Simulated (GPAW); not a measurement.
# BiCl3 monolayer: work function by functional and basis, part 2 of 2

How far do functional and basis move the work function of BiCl3 monolayer? Where a layer proves gapped, the work function hangs on where the smearing puts the Fermi level, and the band edges take its place.

GPAW 26.7.0; GPAW, PAW setups; layer in a repeated cell with vacuum, relaxation of atoms and in-plane cell (the session's first sound run).

So far, upper work function (eV): step 3 (the slab's potential, PBE, GPAW) 5.46; step 4 (GPAW, PAW setups) 5.89; step 5 (revPBE) 5.32.

## (6) OptPBE vdW: xc = "optPBE-vdW"

Level of this step: GPAW, PAW setups; slab in vacuum (GPAW).

The same geometry under optPBE-vdW, to see how far the functional moves the levels against the vacuum (the van der Waals functionals take revPBE setups).

run.py reads:

```python
import json
import numpy as np
from ase import Atoms
from gpaw import GPAW, PW

slab = Atoms(
    ['Cl', 'Cl', 'Cl', 'Bi', 'Bi', 'Cl', 'Cl', 'Cl'],
    positions=[
        [4.50103, 0.00000, 9.00000],
        [-2.25051, 3.89801, 9.00000],
        [1.31384, 2.27563, 9.00000],
        [0.00000, 4.11577, 10.56874],
        [3.56435, 2.05788, 10.56874],
        [2.62768, -0.00000, 12.13748],
        [-1.31384, 2.27563, 12.13748],
        [2.25051, 3.89801, 12.13748]],
    cell=[[7.12871, 0.0, 0.0], [-3.56435, 6.17364, 0.0], [0.0, 0.0, 21.1375]],
    pbc=[True, True, False])

slab.calc = GPAW(mode=PW(400), xc='optPBE-vdW', kpts={'size': (6, 6, 1), 'gamma': True},
                 occupations={'name': 'fermi-dirac', 'width': 0.05}, nbands='160%',
                 convergence={'density': 1e-05}, maxiter=200,
                 poissonsolver={'dipolelayer': 'xy'},
                 symmetry={'tolerance': 1e-3}, txt='slab.txt')
result = {}
energy = slab.get_potential_energy()
fermi = slab.calc.get_fermi_level()
v = slab.calc.get_electrostatic_potential().mean((0, 1)) - fermi
n = slab.calc.get_pseudo_density().mean((0, 1))
L = slab.cell[2, 2]
z = np.arange(len(v)) * L / len(v)
low, high = slab.positions[:, 2].min(), slab.positions[:, 2].max()
below, above = np.interp([low - 6.8, high + 6.8], z, v)
slopes = [np.interp(x, z, np.gradient(v, z)) for x in (low - 6.8, high + 6.8)]
eps = np.array([[slab.calc.get_eigenvalues(k, s) for k in range(len(slab.calc.get_ibz_k_points()))]
                for s in range(slab.calc.get_number_of_spins())]) - fermi
top, bottom = eps[eps < 0].max(), eps[eps > 0].min()
dipole = slab.get_dipole_moment()[2]
print(f'energy {energy:.4f} eV, Fermi level {fermi:.4f} eV, dipole {dipole:.5f} e A')
print(f'potential 6.8 A off the faces, from the Fermi level: lower {below:.4f} eV, upper {above:.4f} eV')
print(f'slope of the potential there: lower {slopes[0]:.5f}, upper {slopes[1]:.5f} eV/A')
print(f'nearest levels on the mesh: {top:.4f} and {bottom:.4f} eV')
print('magnetic moment', round(slab.get_magnetic_moment(), 3))
result.update(energy=energy, fermi=fermi, dipole=dipole, below=below, above=above, slopes=slopes, edges=[top, bottom],
              z=z.tolist(), v=v.tolist(), n=n.tolist(), positions=slab.positions.tolist(),
              forces=slab.get_forces(apply_constraint=False).tolist(), moments=slab.get_magnetic_moments().tolist())
json.dump(result, open('result.json', 'w'))
```

Started as:

```sh
OMP_NUM_THREADS=1 OPENBLAS_NUM_THREADS=1 python run.py
```

Log:

```text
energy -92.2425 eV, Fermi level -3.3716 eV, dipole -0.00042 e A
potential 6.8 A off the faces, from the Fermi level: lower 5.6406 eV, upper 5.6431 eV
slope of the potential there: lower -0.00001, upper 0.00001 eV/A
nearest levels on the mesh: -2.3448 and 1.0318 eV
magnetic moment 0.0
```

It took 3.9 min on 1 thread of Arm Neoverse V1, shared host; peak memory 1.1 GiB.

Numbers from this step:

```yaml
dipole_along_the_normal: -4.21e-4 e·Å
levels_nearest_the_fermi_level_on_the_mesh: -2.345, 1.032 eV from the Fermi level
upper_work_function: 5.643 eV
lower_work_function: 5.641 eV
upper_ionisation_energy: 7.988 eV
```

The electrostatic potential energy of an electron (without an applied field's), less the Fermi level, planar mean by z:

z (Å), electrostatic potential energy of an electron (without an applied field's), less the Fermi level, planar mean (eV) and a bar from the least value:
```
      0.0       5.64 ##############################
      0.5       5.64 ##############################
      1.0       5.64 ##############################
      1.5       5.64 ##############################
      2.0       5.64 ##############################
      2.5       5.64 ##############################
      3.0       5.64 ##############################
      3.5       5.64 ##############################
      4.0       5.64 ##############################
      4.5       5.64 ##############################
      5.0       5.64 ##############################
      5.5       5.64 ##############################
      6.0       5.64 ##############################
      6.5       5.63 ##############################
      7.0       5.60 ##############################
      7.5       5.42 ##############################
      8.0       4.51 ############################
      8.5      -0.08 ###################
      9.0      -9.32 
      9.5      -2.54 ##############
     10.0      -3.15 ############
     10.5      -8.74 #
     11.0      -4.84 #########
     11.5      -1.60 ###############
     12.0      -8.47 ##
     12.5      -2.83 #############
     13.0       3.85 ##########################
     13.5       5.30 #############################
     14.0       5.58 ##############################
     14.5       5.63 ##############################
     15.0       5.64 ##############################
     15.5       5.64 ##############################
     16.0       5.64 ##############################
     16.5       5.64 ##############################
     17.0       5.64 ##############################
     17.5       5.64 ##############################
     18.0       5.64 ##############################
     18.5       5.64 ##############################
     19.0       5.64 ##############################
     19.5       5.64 ##############################
     20.0       5.64 ##############################
     20.5       5.64 ##############################
     21.0       5.64 ##############################
```

The highest filled level lies 2.34 eV under the Fermi level, so the ionisation energy from the upper face is 5.643 + 2.34 = 7.988 eV, against 7.789 eV in the base run.

## (7) Self-consistent run: xc = "LDA"

The same geometry under LDA, to see how far the functional moves the levels against the vacuum.

run.py, as its differences from that of step 6:

```diff
@@ -19,3 +19,3 @@
 
-slab.calc = GPAW(mode=PW(400), xc='optPBE-vdW', kpts={'size': (6, 6, 1), 'gamma': True},
+slab.calc = GPAW(mode=PW(400), xc='LDA', kpts={'size': (6, 6, 1), 'gamma': True},
                  occupations={'name': 'fermi-dirac', 'width': 0.05}, nbands='160%',
```

Log:

```text
energy -31.0416 eV, Fermi level -3.5987 eV, dipole -0.00042 e A
potential 6.8 A off the faces, from the Fermi level: lower 5.8224 eV, upper 5.8249 eV
slope of the potential there: lower -0.00001, upper 0.00001 eV/A
nearest levels on the mesh: -2.1688 and 1.0199 eV
magnetic moment 0.0
```

Elapsed: 3.1 min, on 1 thread; peak memory 0.48 GiB.

Numbers from this step:

```
levels nearest the Fermi level on the mesh : -2.169, 1.020 eV from the Fermi level
upper work function                        : 5.825 eV
lower work function                        : 5.822 eV
upper ionisation energy                    : 7.994 eV
```

The highest filled level lies 2.17 eV under the Fermi level, so the ionisation energy from the upper face is 5.825 + 2.17 = 7.994 eV, against 7.789 eV in the base run.

## (8) Self-consistent run: xc = "RPBE"

The same geometry under RPBE, to see how far the functional moves the levels against the vacuum.

run.py, as its differences from that of step 7:

```diff
@@ -19,3 +19,3 @@
 
-slab.calc = GPAW(mode=PW(400), xc='LDA', kpts={'size': (6, 6, 1), 'gamma': True},
+slab.calc = GPAW(mode=PW(400), xc='RPBE', kpts={'size': (6, 6, 1), 'gamma': True},
                  occupations={'name': 'fermi-dirac', 'width': 0.05}, nbands='160%',
```

Log:

```text
energy -26.2686 eV, Fermi level -3.0735 eV, dipole -0.00042 e A
potential 6.8 A off the faces, from the Fermi level: lower 5.3201 eV, upper 5.3226 eV
slope of the potential there: lower -0.00001, upper 0.00001 eV/A
nearest levels on the mesh: -2.3972 and 1.0343 eV
magnetic moment 0.0
```

Elapsed: 3.2 min, on 1 thread; peak memory 0.49 GiB.

Numbers from this step:

| Property | Result |
| --- | --- |
| dipole along the normal | -4.22e-4 e·Å |
| levels nearest the Fermi level on the mesh | -2.397, 1.034 eV from the Fermi level |
| upper work function | 5.323 eV |
| lower work function | 5.320 eV |
| upper ionisation energy | 7.720 eV |

Electrostatic potential energy of an electron (without an applied field's), less the Fermi level, planar mean against z:

z (Å), electrostatic potential energy of an electron (without an applied field's), less the Fermi level, planar mean (eV) and a bar from the least value:
```
        0       5.32 ##############################
        1       5.32 ##############################
        2       5.32 ##############################
        3       5.32 ##############################
        4       5.32 ##############################
        5       5.32 ##############################
        6       5.32 ##############################
        7       5.28 ##############################
        8       4.23 ############################
        9      -9.56 
       10      -3.37 ############
       11      -5.06 #########
       12      -8.71 ##
       13       3.58 ##########################
       14       5.26 ##############################
       15       5.32 ##############################
       16       5.32 ##############################
       17       5.32 ##############################
       18       5.32 ##############################
       19       5.32 ##############################
       20       5.32 ##############################
       21       5.32 ##############################
```

The highest filled level lies 2.40 eV under the Fermi level, so the ionisation energy from the upper face is 5.323 + 2.40 = 7.720 eV, against 7.789 eV in the base run.

## (9) Real-space grid: mode = "fd"

A real-space grid is a second complete basis, so it checks the plane-wave result.

run.py, as its differences from that of step 8:

```diff
@@ -3,3 +3,3 @@
 from ase import Atoms
-from gpaw import GPAW, PW
+from gpaw import GPAW
 
@@ -19,3 +19,3 @@
 
-slab.calc = GPAW(mode=PW(400), xc='RPBE', kpts={'size': (6, 6, 1), 'gamma': True},
+slab.calc = GPAW(mode='fd', h=0.18, xc='PBE', kpts={'size': (6, 6, 1), 'gamma': True},
                  occupations={'name': 'fermi-dirac', 'width': 0.05}, nbands='160%',
```

Log:

```text
energy -28.0141 eV, Fermi level -5.4702 eV, dipole -0.00051 e A
potential 6.8 A off the faces, from the Fermi level: lower 5.4690 eV, upper 5.4715 eV
slope of the potential there: lower -0.00000, upper 0.00000 eV/A
nearest levels on the mesh: -2.3139 and 1.0291 eV
magnetic moment 0.0
```

Wall time 16 min (1 thread); peak memory 2.1 GiB.

Numbers from this step:

* dipole along the normal: -5.05e-4 e·Å
* levels nearest the Fermi level on the mesh: -2.314, 1.029 eV from the Fermi level
* upper work function: 5.471 eV
* lower work function: 5.469 eV
* upper ionisation energy: 7.785 eV

The electrostatic potential energy of an electron (without an applied field's), less the Fermi level, planar mean by z:

| z (Å) | electrostatic potential energy of an electron (without an applied field's), less the Fermi level, planar mean (eV) |
| --- | --- |
| 0.0 | 5.47 |
| 0.5 | 5.47 |
| 1.0 | 5.47 |
| 1.5 | 5.47 |
| 2.0 | 5.47 |
| 2.5 | 5.47 |
| 3.0 | 5.47 |
| 3.5 | 5.47 |
| 4.0 | 5.47 |
| 4.5 | 5.47 |
| 5.0 | 5.47 |
| 5.5 | 5.47 |
| 6.0 | 5.47 |
| 6.5 | 5.46 |
| 7.0 | 5.43 |
| 7.5 | 5.27 |
| 8.0 | 4.38 |
| 8.5 | -0.173 |
| 9.0 | -9.48 |
| 9.5 | -2.59 |
| 10.0 | -3.15 |
| 10.5 | -8.77 |
| 11.0 | -4.85 |
| 11.5 | -1.60 |
| 12.0 | -8.58 |
| 12.5 | -2.93 |
| 13.0 | 3.74 |
| 13.5 | 5.15 |
| 14.0 | 5.41 |
| 14.5 | 5.46 |
| 15.0 | 5.47 |
| 15.5 | 5.47 |
| 16.0 | 5.47 |
| 16.5 | 5.47 |
| 17.0 | 5.47 |
| 17.5 | 5.47 |
| 18.0 | 5.47 |
| 18.5 | 5.47 |
| 19.0 | 5.47 |
| 19.5 | 5.47 |
| 20.0 | 5.47 |
| 20.5 | 5.47 |
| 21.0 | 5.47 |

The highest filled level lies 2.31 eV under the Fermi level, so the ionisation energy from the upper face is 5.471 + 2.31 = 7.785 eV, against 7.789 eV in the base run.

## (10) Atomic orbitals: mode = "lcao"

Atom-centred orbitals end a few angstrom from the surface, which tests how much the density's tail matters.

run.py, as its differences from that of step 9:

```diff
@@ -19,4 +19,4 @@
 
-slab.calc = GPAW(mode='fd', h=0.18, xc='PBE', kpts={'size': (6, 6, 1), 'gamma': True},
-                 occupations={'name': 'fermi-dirac', 'width': 0.05}, nbands='160%',
+slab.calc = GPAW(mode='lcao', basis='dzp', h=0.18, xc='PBE', kpts={'size': (6, 6, 1), 'gamma': True},
+                 occupations={'name': 'fermi-dirac', 'width': 0.05}, nbands='120%',
                  convergence={'density': 1e-05}, maxiter=200,
```

Log:

```text
energy -23.5967 eV, Fermi level -5.2131 eV, dipole -0.00051 e A
potential 6.8 A off the faces, from the Fermi level: lower 5.2118 eV, upper 5.2143 eV
slope of the potential there: lower 0.00000, upper 0.00000 eV/A
nearest levels on the mesh: -2.2737 and 1.0600 eV
magnetic moment 0.0
```

The job ended after 29 s (1 thread; peak memory 0.57 GiB).

This step gave:

| Item | Value |
| --- | --- |
| dipole along the normal | -5.07e-4 e·Å |
| levels nearest the Fermi level on the mesh | -2.274, 1.060 eV from the Fermi level |
| upper work function | 5.214 eV |
| lower work function | 5.212 eV |
| upper ionisation energy | 7.488 eV |

The highest filled level lies 2.27 eV under the Fermi level, so the ionisation energy from the upper face is 5.214 + 2.27 = 7.488 eV, against 7.789 eV in the base run.

## (11) The ladder

Times are for 1 thread of Arm Neoverse V1, shared host. The series side by side:

| no. | run | upper ionisation energy (eV) | time | memory (GiB) |
| --- | --- | --- | --- | --- |
| 1 | pw | 7.789 | 3.2 min | 0.49 |
| 2 | vdW DF2 | 8.186 | 3.8 min | 1.1 |
| 3 | revPBE | 7.708 | 3.2 min | 0.49 |
| 4 | optPBE vdW | 7.988 | 3.9 min | 1.1 |
| 5 | LDA | 7.994 | 3.1 min | 0.48 |
| 6 | RPBE | 7.720 | 3.2 min | 0.49 |
| 7 | fd | 7.785 | 16 min | 2.1 |
| 8 | lcao | 7.488 | 29 s | 0.57 |

## (12) Side by side

Results and costs are gathered.

This step: comparison of work functions, dipole and cost (GPAW 26.7.0).

Ladder, by row:

```csv
step,code,"work function, upper (eV)","work function, lower (eV)",dipole (e Å),wall time (s),peak memory (GiB),threads
pw,GPAW,5.464,5.462,-4.22e-4,193.4,0.49,1
vdW-DF2,GPAW,5.887,5.885,-4.20e-4,225.2,1.07,1
revPBE,GPAW,5.319,5.317,-4.22e-4,194.6,0.49,1
optPBE-vdW,GPAW,5.643,5.641,-4.21e-4,235.4,1.07,1
LDA,GPAW,5.825,5.822,-4.21e-4,184.8,0.48,1
RPBE,GPAW,5.323,5.32,-4.22e-4,191.7,0.49,1
fd,GPAW,5.471,5.469,-5.05e-4,938.6,2.07,1
lcao,GPAW,5.214,5.212,-5.07e-4,29.17,0.57,1
```

## (13) Outcome

* work function, both faces (Fermi level placed in the gap by the smearing): 5.46 eV
* ionisation energy from the upper face (highest filled level on the mesh): 7.79 eV
* electron affinity from the upper face (lowest empty Kohn-Sham level on the mesh): 4.44 eV
* dipole along the normal: -4.2e-4 e Å

What this shows: With plane waves and PBE the ionisation energy from the upper face is 7.79 eV and the Kohn-Sham electron affinity 4.44 eV. The levels nearest the Fermi level on the mesh lie 3.35 eV apart, so the slab is gapped there: the smearing puts the Fermi level inside the gap, and from either face the ionisation energy is the work function plus 2.3 eV. Both are Kohn-Sham levels on the mesh, and semilocal gaps are too small, so the affinity tends to come out too large and the ionisation energy too small. Work functions of a gapped slab move with the place of the Fermi level in the gap; over the runs without a planted fault the highest filled level on the mesh lies 7.49 (lcao) to 8.19 eV (vdW-DF2) under the upper vacuum level. The starting lattice was a guess from atomic radii; the relaxation moved it by 15 %. With elements this heavy, spin-orbit coupling can move band edges by tenths of an eV. The small printed dipole stands for a step of 1.7 meV from the lower to the upper face, and the probes find 2.5 meV; values this small are near the numerical noise of both. The layer's cell and atoms come from the relaxation; spin-orbit coupling and temperature are left out.

[Logs are printed without paths, hosts, clocks, repeated set-up lines and the standing remarks that a program may print on its own settings, such as how far it seeks lower states.]

[Hosts, paths, dates, database ids (printed as entryN), source tags and the programs' standing remarks are cut or masked in the printed files.]
